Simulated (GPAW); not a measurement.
# Sc2CS2 MXene monolayer: dipole along the normal against field, fitted and tested on a withheld row

System: Sc2CS2 MXene monolayer, 2 S, 2 Sc and 1 C in the cell. Cell as run: a = 3.521, b = 3.521, c = 19.555 Å, angles 90.0, 90.0, 120.0°, 5 atoms. From the study “Screening of a field by Sc2CS2 MXene monolayer”.

Method: GPAW, PAW setups; layer in a repeated cell with vacuum, relaxation of atoms and in-plane cell; induced dipole against applied field (GPAW 26.7.0). Settings shared by all rows: cutoff 500 eV. The layer's cell and atoms come from the relaxation; spin-orbit coupling and temperature are left out.

The table, with one value held back:

```
field (V/Å)  dipole along the normal (e·Å)
       -0.2                        -0.0890
       -0.1                        -0.0445
      -0.05                        -0.0222
          0                        -0.0004
       0.05                         0.0222
        0.1                              ?
        0.2                         0.0890
        0.3                         0.1335
```

What dipole along the normal should the row at field = 0.1 V/Å hold? Fit a suitable law to the other rows.

**Law.** In a weak field the induced dipole is proportional to the field, so the points should lie on a straight line whose intercept is the permanent dipole. In symbols, p = c0 + c1 F, with dipole along the normal in e·Å.

**Fit.** Least squares on 7 rows: the means are 0.0285714 for F and 0.0126571 for the value; the sums about the means are Sxx = 0.179286 and Sxy = 0.0797886. So c1 = Sxy/Sxx = 0.445036 and c0 = 0.0126571 − c1 × 0.0285714 = -5.8167e-5.

```
field (V/Å)  computed       fit  computed − fit
       -0.2   -0.0890  -0.08907         0.00007
       -0.1   -0.0445  -0.04456         0.00006
      -0.05   -0.0222  -0.02231         0.00011
          0   -0.0004  -0.00006        -0.00034
       0.05    0.0222   0.02219         0.00001
        0.2    0.0890   0.08895         0.00005
        0.3    0.1335   0.13345         0.00005
```

The slope, 0.445 e Å²/V, is the response of the cell; times 14.40 eV Å it is a polarisability volume α of 6.41 Å³. Over the cell's area of 10.74 Å², 4πα/A = 7.5 Å, which in a slab model is d (1 − 1/ε).

**Prediction.** At field = 0.1 V/Å the law predicts 0.04445 e·Å. The computed value is 0.0445 e·Å, within one unit of its last digit of the prediction. The row lies between fitted rows, so this is an interpolation. The miss is of the size of the rounding of the printed values.

Measured cost of this study's runs, whether or not they are used above (GPAW, whole script, PBE, Sc2CS2, 5 atoms, k-mesh 12×12, cutoff 500 eV): 8 runs, 54 s to 4.3 min each, on 1 thread of Arm Neoverse V2, shared host.

[Logs are printed without paths, hosts, clocks, repeated set-up lines and the standing remarks that a program may print on its own settings, such as how far it seeks lower states.]

[Hosts, paths, dates, database ids (printed as entryN), source tags and the programs' standing remarks are cut or masked in the printed files.]
